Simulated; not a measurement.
**LuAlH6 (built on the sites of a database entry of LaAlH6): converging a phonon calculation**

Wanted: convergence of the phonons of LuAlH6 (built on the sites of a database entry of LaAlH6) against cost.

Calculated with an electronic-structure code; DFT LDA, scalar-relativistic, plane waves, PAW.

The structure was built from a prototype and need not be the compound's stable phase.

## 1. Set-up

It takes space group R-3m (No. 166, trigonal). Conventional cell: a = 6.016 Å, b = 6.016 Å, c = 5.794 Å, α = 90.00°, β = 90.00°, γ = 120.00°. Nearest to Lu lie 12 H at 2.17 to 2.22 Å. Al has 6 H at 1.71 Å nearest. H has 1 Al at 1.71 Å and 3 H at 1.87 to 2.19 Å and 2 Lu at 2.17 to 2.22 Å nearest. Farther neighbours are not listed.

As a file:

```cif
data_structure
_symmetry_space_group_name_H-M 'R-3m:H'
_symmetry_Int_Tables_number 166
_cell_length_a 6.0163
_cell_length_b 6.0163
_cell_length_c 5.7935
_cell_angle_alpha 90.000
_cell_angle_beta 90.000
_cell_angle_gamma 120.000
_cell_volume 181.61
loop_
_atom_site_label
_atom_site_type_symbol
_atom_site_symmetry_multiplicity
_atom_site_Wyckoff_symbol
_atom_site_fract_x
_atom_site_fract_y
_atom_site_fract_z
_atom_site_occupancy
Lu1 Lu 3 b 0.00000 0.00000 0.50000 1
Al1 Al 3 a 0.00000 0.00000 0.00000 1
H1 H 18 h 0.41657 0.20829 0.52377 1
```

## 2. Relaxing to small forces for the phonons

The k mesh is raised to 9×9×9 since a zone-centre run on the first mesh warned that it was too coarse for the force constants, and the cell is relaxed again on it.

input.yaml reads:

```yaml
crystal:
  lattice:
    - [3.0081363855, 1.7367499893, 1.9311747207]
    - [-3.0081363855, 1.7367499893, 1.9311747207]
    - [0.0, -3.4734950665, 1.9311791382]
  atoms:
    - { symbol: Lu, position: [0.5, 0.5, 0.5] }
    - { symbol: Al, position: [0.0, 0.0, 0.0] }
    - { symbol: H, position: [0.9403463437, 0.3154872956, 0.3154872956] }
    - { symbol: H, position: [0.3154872956, 0.9403463437, 0.3154872956] }
    - { symbol: H, position: [0.3154872956, 0.3154872956, 0.9403463437] }
    - { symbol: H, position: [0.0596536563, 0.6845127044, 0.6845127044] }
    - { symbol: H, position: [0.6845127044, 0.0596536563, 0.6845127044] }
    - { symbol: H, position: [0.6845127044, 0.6845127044, 0.0596536563] }
kpoints:
  mp_grid: { grid: [9, 9, 9] }
hamiltonian:
  xc: lda
scf:
  occupations: { method: fixed }
output:
  forces: true
  stress: true
  eigenvalues: true
relax:
  adjacent_minimum: "off"
  f_tol: 0.001
  max_steps: 60
  cell: { stress_tol: 0.01 }
```

Run with:

```console
dft run input.yaml --threads 4 --pin off --max-ram 14336MiB --backend cpu --events-out ev --progress --plain --runs-dir out
```

Numbers of over 12 decimals in the logs are rounded to 6 here.

The program printed:

```text
Engine: dft, x86_64-unknown-linux-gnu
Pseudopotentials: kind: paw
Pseudopotential: Lu, paw, valence charge 25, recommended cutoff 420 eV (normal), Lu.paw
Pseudopotential: Al, paw, valence charge 3, recommended cutoff 420 eV (normal), Al.paw
Pseudopotential: H, paw, valence charge 1, recommended cutoff 420 eV (normal), H.paw
Functional definition: SPW92
  exchange = slater_x
  correlation = pw_c
[...]
- [0, -3.473344, 1.930818]
  atoms:
    - { symbol: Lu, position: [0.500000, 0.500000, 0.5] }
    - { symbol: Al, position: [0, 0, 0] }
    - { symbol: H, position: [0.940358, 0.315538, 0.315538] }
    - { symbol: H, position: [0.315538, 0.940358, 0.315538] }
    - { symbol: H, position: [0.315538, 0.315538, 0.940358] }
    - { symbol: H, position: [0.059642, 0.684462, 0.684462] }
    - { symbol: H, position: [0.684462, 0.059642, 0.684462] }
    - { symbol: H, position: [0.684462, 0.684462, 0.059642] }
[key lines of the parts left out:]
SCF converged after 5 iterations
Free energy (F): -15101.836527 eV
Fermi energy:    8.088111 eV
P = ⅓ Tr σ = 0.0015 GPa (0.015 kbar)
```

The job ended after 6.7 s (4 threads of Intel Xeon 6975P-C (Granite Rapids), shared host; peak memory 0.52 GiB).

Little changed from the start: no atom moved by 0.005 Å and no cell edge by 0.1 %.

This step gave:

```yaml
pressure: 0.001538 GPa
gap_on_the_k_mesh: 1.675 eV
volume_per_atom: 7.565 Å³
direct_gap_on_mesh: 2.531 eV
```

The largest force component left is 0.37 meV/Å and the pressure is 0.002 GPa, within the tolerances set. The cell now holds 7.56 Å³/atom.

## 3. The dispersion

Stability and thermal properties need the whole zone. Linear response on a 3×3×3 q mesh gives force constants as far as a supercell of that size would, and the tensors from the zone-centre run are typed in so that the long-range dipole term is interpolated apart.

input.yaml reads:

```yaml
crystal:
  lattice:
    - [3.00800554, 1.7366744453, 1.9308137807]
    - [-3.00800554, 1.7366744453, 1.9308137807]
    - [0.0, -3.4733439794, 1.9308181981]
  atoms:
    - { symbol: Lu, position: [0.5, 0.5, 0.5] }
    - { symbol: Al, position: [0.0, 0.0, 0.0] }
    - { symbol: H, position: [0.9403584881, 0.3155379827, 0.3155379827] }
    - { symbol: H, position: [0.3155379827, 0.9403584881, 0.3155379827] }
    - { symbol: H, position: [0.3155379827, 0.3155379827, 0.9403584881] }
    - { symbol: H, position: [0.0596415119, 0.6844620173, 0.6844620173] }
    - { symbol: H, position: [0.6844620173, 0.0596415119, 0.6844620173] }
    - { symbol: H, position: [0.6844620173, 0.6844620173, 0.0596415119] }
kpoints:
  mp_grid: { grid: [9, 9, 9] }
hamiltonian:
  xc: lda
scf:
  occupations: { method: fixed }
output:
  eigenvalues: true
phonons:
  method: dfpt
  qmesh: [3, 3, 3]
  temperatures: { t_max: 1000, t_step: 50 }
  qpath:
    path:
      - [[0.0, 0.0, 0.0], [0.5, 0.0, 0.0], [0.5, -0.5, 0.5], [0.37267946, -0.62732054, 0.37267946]]
      - [[0.37267946, 0.37267946, 0.37267946], [0.0, 0.0, 0.0], [0.5, -0.5, 0.0]]
    npoints: 10
  non_analytic_term:
    high_frequency_dielectric_tensor: [[8.5304, 0.0, 0.0], [0.0, 8.5304, 0.0], [0.0, 0.0, 8.2068]]
    born_effective_charges:
      - { species: Lu, tensor: [[4.353, 0.0, 0.0], [0.0, 4.353, 0.0], [0.0, 0.0, 3.8795]] }
      - { species: Al, tensor: [[2.2032, 0.0, 0.0], [0.0, 2.2032, 0.0], [0.0, 0.0, 2.7314]] }
      - { species: H, tensor: [[-1.3364, -0.4221, -0.1504], [-0.4221, -0.849, -0.0868], [-0.1853, -0.107, -1.1018]] }
      - { species: H, tensor: [[-1.3364, 0.4221, 0.1504], [0.4221, -0.849, -0.0868], [0.1853, -0.107, -1.1018]] }
      - { species: H, tensor: [[-0.6053, 0.0, 0.0], [0.0, -1.5801, 0.1737], [0.0, 0.214, -1.1018]] }
      - { species: H, tensor: [[-1.3364, -0.4221, -0.1504], [-0.4221, -0.849, -0.0868], [-0.1853, -0.107, -1.1018]] }
      - { species: H, tensor: [[-1.3364, 0.4221, 0.1504], [0.4221, -0.849, -0.0868], [0.1853, -0.107, -1.1018]] }
      - { species: H, tensor: [[-0.6053, 0.0, 0.0], [0.0, -1.5801, 0.1737], [0.0, 0.214, -1.1018]] }
    source: "zone-centre run at this cell"
```

The program printed:

```text
Warning: phonons: the dynamical matrix that this run interpolates holds no multipole term above the dipole-dipole one, and a site of this crystal is no centre of inversion, so its interpolated transverse optical and acoustic branches and sound speeds can stay off near Gamma, and the density of states and the thermodynamics with them. What a run solves at a wave vector of phonons.qpoints, Gamma apart, where the deck admits one, is free of this, and under fd what a larger phonons.supercell samples
[...]
Crystal: 8 atoms, lattice volume = 60.519 Å³
Basis set: ecut = 420 eV, 1171 PW (Γ), exchange–correlation on 54×54×54 points (8 copies of the dense FFT grid, shifted against one another)
Bands: 25, of which v1, the nominal top of the filled ones, is band 17 counted from 1 (16 counted from 0)
Symmetry: 12 space group operations
k-points: 85 of 729
[...]
SCF iter   1: F=—  HF=-15101.854124 eV  |F-HF|=—  |Δ(HF+E_count)|=         —  Δρ=1.02e-2  dr2=4.40e-2  ethr=1.77e-3  ⟨swp⟩=5.1  Hψ=9601  notcnv=0  defer=375
[...]
SCF iter  11: F=-15101.836528 eV  HF=-15101.836528 eV  |F-HF|=3.64e-12  |Δ(HF+E_count)|=  1.82e-12  Δρ=2.35e-8  dr2=2.86e-13  ethr=1.00e-12  ⟨swp⟩=6.9  Hψ=10735  notcnv=0
SCF 1 converged in 11 iterations: F = -15101.836528 eV  dr2 = 2.86e-13
[...]
NSCF: frozen V_eff on 85 k-points
[...]
DFPT response loops at q = (0, 0, 0) (fractional): preconditioner auto → none (the input reference at scf.mixing.eps_inf says where Resta's filter doesn't serve); β = 0.50; Broyden in place of MSR1
[...]
SCF converged after 11 iterations
Free energy (F): -15101.836528 eV
[...]
Internal energy: -15101.836528 eV  (E = F + TS)
E sigma→0 (E₀):  -15101.836528 eV
Fermi energy:    8.088111 eV
[...]
--- Band table (eV; the first three rows and the last of 85) ---
  k-point 0: bands = [... 13 lower, 4.5836, 5.8935, 6.4585, 6.4585, 9.7631, 11.6105, 11.6105, 13.3427, ... 4 higher]
  k-point 1: bands = [... 13 lower, 4.5293, 5.8682, 6.4024, 6.6205, 10.1282, 11.5259, 11.8602, 13.5459, ... 4 higher]
  k-point 2: bands = [... 13 lower, 4.4111, 5.6124, 6.6620, 7.0448, 10.7491, 11.3362, 12.6401, 13.9220, ... 4 higher]
  k-point 84: bands = [... 13 lower, 4.0973, 4.2655, 4.6464, 4.8909, 11.1164, 11.8181, 13.2226, 13.2467, ... 4 higher]
--- Phonons (Γ-DFPT): 6 representative perturbations + reference (Σ response iterations 22) ---
  ASR residual: 3.027e-5 → 0.000e0 eV/Å²; symmetrization residual: 5.947e-6 eV/Å²
  ASR residual per site (eV/Å²): 3.03e-5 6.09e-6 2.70e-6 2.70e-6 2.87e-6 2.70e-6 2.70e-6 2.87e-6
  Γ frequencies (cm⁻¹): -295.45 0.00 0.00 0.00 162.97 162.97 277.92 592.43 592.43 777.45 782.78 812.83 812.83 874.64 874.64 1000.65 1000.65 1132.67 1455.57 1455.57 1578.85 1596.25 1596.25 1725.38
--- Phonons (arbitrary-q DFPT): 6 irreducible q on the 3×3×3 mesh ---
  q = [0.0000, 0.0000, 0.0000] (star 1, of the zone-centre solve; hermiticity 2.84e-7, symmetrization 1.42e-7): -295.45 -0.00 0.00 0.00 162.97 162.97 277.92 592.43 592.43 777.45 782.78 812.83 812.83 874.64 874.64 1000.65 1000.65 1132.67 1455.57 1455.57 1578.85 1596.25 1596.25 1725.38
  q = [0.0000, 0.0000, 0.3333] (star 6, 12 solved perturbations in 5832 linear systems a pass and spin channel, the states on 729 of 729 k-point pairs; hermiticity 1.77e-8, symmetrization 3.28e-12): 59.47 72.98 118.94 185.54 226.92 276.29 335.54 604.98 628.78 653.93 728.68 806.36 879.89 904.85 975.19 1034.32 1047.71 1102.02 1425.95 1501.27 1561.60 1608.82 1670.04 1707.76
  q = [0.0000, 0.3333, 0.3333] (star 6, 9 solved perturbations on 729 of 729 k-point pairs: no pair is spared here; hermiticity 2.41e-7, symmetrization 9.02e-8): 77.42 82.03 121.99 215.22 245.43 344.62 393.44 601.05 650.16 681.86 706.64 804.29 876.47 900.83 983.09 986.85 1024.33 1119.00 1453.04 1471.46 1573.92 1585.49 1666.37 1709.77
[...]
sum rule: each row above includes the acoustic sum rule's correction from the zone centre's row sums; it moved no ω² by more than (0.98 cm⁻¹)²
  mesh force constants: q→R imaginary residual 1.41e-16; ASR residual 3.027e-5 → 0.000e0 eV/Å²; symmetrization residual 4.441e-15 eV/Å²
  interpolated dispersion: 53 rows × 24 modes
  density of states and harmonic sums: on the 18×18×18 q-mesh, interpolated from the force constants of a 3×3×3 supercell (with the dipole–dipole term of supplied tensors)
  largest difference from the sums on the solved wave vectors: F 2.49e-2 eV, S 3.25e-5 and C_V 9.38e-6 eV/K
  zero-point energy: 1.253334 eV/cell   skipped modes (ω ≤ 0): 49, of them read as no rigid motion or as one in doubt: 46 (6.396e-2 modes/cell left out, lowest -295.45 cm⁻¹)   left out of the sums: 2.69e-3 of the cell's modes: C_V's classical limit lies that fraction below 3 k_B per atom; for a crystal, a wire or a layer, F and S can be off by more, and a phonons.interpolated_qmesh denser along its periods is the remedy for the sampling
```

It took 8.7 min on 4 threads; peak memory 2.6 GiB; 34 min of CPU time.

Reading the cycles: dr2 is the Hartree energy of the density residual (eV), the measure of convergence; HF is the Harris–Foulkes estimate of the energy, which meets the free energy F at convergence.

This step gave:

| Quantity | Value |
| --- | --- |
| sum-rule residual before enforcement | 3.03e-5 eV/Å² |
| lowest frequency on the path | -295.4 cm⁻¹ |
| point group | -3m |
| highest frequency on the path or at a solved wavevector | 1725 cm⁻¹ |
| highest optical mode at the zone centre (no LO-TO term) | 1725 cm⁻¹ |
| lowest optical zone-centre mode | -295.4 cm⁻¹ |
| lowest mode on the q mesh (acoustic modes at Γ apart) | -295.4 cm⁻¹ |

Frequencies (cm⁻¹) solved at each irreducible wavevector; negative means imaginary. Frequencies by wavevector, by row:

```csv
q in reciprocal lattice units,star,mode 1,mode 2,mode 3,mode 4,mode 22,mode 23,mode 24
0 0 0,1,-295.4,0,0,0,1596,1596,1725
0 0 0.3333,6,59.5,73,118.9,185.5,1609,1670,1708
0 0.3333 0.3333,6,77.4,82,122,215.2,1586,1666,1710
0 0.3333 -0.3333,6,73.2,75,96.5,175.7,1611,1657,1711
0.3333 0.3333 0.3333,2,91.2,96.6,96.6,231.6,1589,1676,1697
0.3333 0.3333 -0.3333,6,94.4,97.9,118.8,221.9,1595,1639,1718
```

Interpolated from a 3×3×3 q mesh, with the LO-TO term (at Γ the limit along the path; where Γ stands inside the path, tables give the limit on arrival). The phonon branches at the labelled points (cm⁻¹):

```csv
point,branch 1,branch 2,branch 3,branch 4,branch 21,branch 22,branch 23,branch 24
Γ,-295,0,0,0,1596,1596,1598,1725
halfway,29,63,85,99,1556,1605,1656,1715
L,65,80,134,210,1568,1612,1686,1696
halfway,90,92,130,218,1568,1595,1643,1717
T,113,113,130,238,1548,1548,1649,1721
halfway,110,110,117,233,1562,1562,1655,1716
P0,95,103,103,229,1580,1580,1670,1703
jump to P2,95,103,103,229,1580,1580,1670,1703
halfway,67,67,114,127,1608,1608,1648,1710
Γ,-295,0,0,0,1596,1596,1598,1725
halfway,54,69,93,167,1574,1624,1655,1714
F,76,93,94,182,1573,1584,1652,1709
```

Symmetry leaves 6 wavevectors to solve. The lowest mode among them, the acoustic zeros apart, lies at Γ and is imaginary, 295.4i cm⁻¹, so the energy falls along it.

## 4. Another q mesh, k-mesh 10×10×10, q mesh 2×2×2

The q mesh is changed to 2×2×2, to see how far the force constants must reach; the k mesh is 10×10×10, against 9×9×9 in the base run, so that the q mesh divides it.

input.yaml: that of step 3 with these lines changed.

```diff
@@ -15,3 +15,3 @@
 kpoints:
-  mp_grid: { grid: [9, 9, 9] }
+  mp_grid: { grid: [10, 10, 10] }
 hamiltonian:
@@ -24,3 +24,3 @@
   method: dfpt
-  qmesh: [3, 3, 3]
+  qmesh: [2, 2, 2]
   temperatures: { t_max: 1000, t_step: 50 }
```

The program printed:

```text
[...]
Crystal: 8 atoms, lattice volume = 60.519 Å³
Basis set: ecut = 420 eV, 1171 PW (Γ), exchange–correlation on 54×54×54 points (8 copies of the dense FFT grid, shifted against one another)
Bands: 25, of which v1, the nominal top of the filled ones, is band 17 counted from 1 (16 counted from 0)
Symmetry: 12 space group operations
k-points: 116 of 1000
[...]
SCF iter   1: F=—  HF=-15101.854263 eV  |F-HF|=—  |Δ(HF+E_count)|=         —  Δρ=1.02e-2  dr2=4.41e-2  ethr=1.77e-3  ⟨swp⟩=5.1  Hψ=13053  notcnv=0  defer=516
[...]
SCF iter  10: F=-15101.836565 eV  HF=-15101.836565 eV  |F-HF|=9.09e-12  |Δ(HF+E_count)|=  1.82e-11  Δρ=1.57e-7  dr2=5.82e-12  ethr=1.00e-12  ⟨swp⟩=14.5  Hψ=26739  notcnv=0
SCF 1 converged in 10 iterations: F = -15101.836565 eV  dr2 = 5.82e-12
[...]
SCF converged after 10 iterations
Free energy (F): -15101.836565 eV
[...]
Internal energy: -15101.836565 eV  (E = F + TS)
E sigma→0 (E₀):  -15101.836565 eV
Fermi energy:    8.128019 eV
[...]
--- Band table (eV; the first three rows and the last of 116) ---
  k-point 0: bands = [... 13 lower, 4.5836, 5.8935, 6.4584, 6.4584, 9.7631, 11.6105, 11.6105, 13.3427, ... 4 higher]
  k-point 1: bands = [... 13 lower, 4.5388, 5.8777, 6.4025, 6.5907, 10.0681, 11.5409, 11.8114, 13.5098, ... 4 higher]
  k-point 2: bands = [... 13 lower, 4.4363, 5.6800, 6.5764, 6.9448, 10.6327, 11.3776, 12.4489, 13.8659, ... 4 higher]
  k-point 115: bands = [... 13 lower, 4.0706, 4.1849, 4.5691, 4.5691, 11.3063, 11.4958, 13.1731, 13.1731, ... 4 higher]
[...]
ASR residual: 2.207e-4 → 0.000e0 eV/Å²; symmetrization residual: 6.092e-6 eV/Å²
[...]
--- Phonons (arbitrary-q DFPT): 4 irreducible q on the 2×2×2 mesh ---
[...]
interpolated dispersion: 53 rows × 24 modes
[...]
```

The job ended after 3.7 min (4 threads; peak memory 2 GiB).

This step gave:

- gap on the k-mesh: 1.635 eV
- sum-rule residual before enforcement: 2.21e-4 eV/Å²
- lowest frequency on the path: -295.3 cm⁻¹
- highest frequency on the path or at a solved wavevector: 1732 cm⁻¹
- lowest optical zone-centre mode: -295.3 cm⁻¹
- lowest mode on the q mesh (acoustic modes at Γ apart): -295.3 cm⁻¹

Frequencies (cm⁻¹) solved at each irreducible wavevector; negative means imaginary. Frequencies by wavevector, by row:

```csv
q in reciprocal lattice units,star,mode 1,mode 2,mode 3,mode 4,mode 22,mode 23,mode 24
0 0 0,1,-295.3,0,0,0,1596,1596,1725
0 0 -0.5,3,65.3,78,133.8,210.1,1612,1686,1696
0 -0.5 -0.5,3,77.4,87.1,91.1,182.6,1583,1648,1715
-0.5 -0.5 -0.5,1,107.2,107.2,126.5,238.1,1553,1652,1715
```

Interpolated from a 2×2×2 q mesh, rough between the solved points, with the LO-TO term (at Γ the limit along the path; where Γ stands inside the path, tables give the limit on arrival). Phonon branches along the path, in cm⁻¹:

```csv
point,branch 1,branch 2,branch 3,branch 4,branch 21,branch 22,branch 23,branch 24
Γ,-295,0,0,0,1596,1596,1598,1725
halfway,-57,61,85,100,1557,1605,1658,1715
L,65,78,134,210,1569,1612,1686,1696
halfway,83,91,125,217,1571,1594,1628,1732
T,107,107,126,238,1553,1553,1652,1715
halfway,106,106,116,233,1561,1561,1659,1710
P0,97,100,100,231,1573,1573,1676,1695
jump to P2,97,100,100,231,1573,1573,1676,1695
halfway,68,68,122,154,1593,1593,1630,1726
Γ,-295,0,0,0,1596,1596,1598,1725
halfway,66,70,94,166,1574,1624,1674,1703
F,77,87,91,183,1581,1583,1648,1715
```

On this path the spectrum ends at 1732 cm⁻¹ (between L and T). A branch goes imaginary (drawn negative), down to -295 cm⁻¹ at Γ, so this structure is not a minimum of the harmonic energy.

(Continued in part 2 of 3.)

[Logs are printed without paths, hosts, clocks, repeated set-up lines and the standing remarks that a program may print on its own settings, such as how far it seeks lower states.]

[Hosts, paths, dates, database ids (printed as entryN), source tags and the programs' standing remarks are cut or masked in the printed files.]
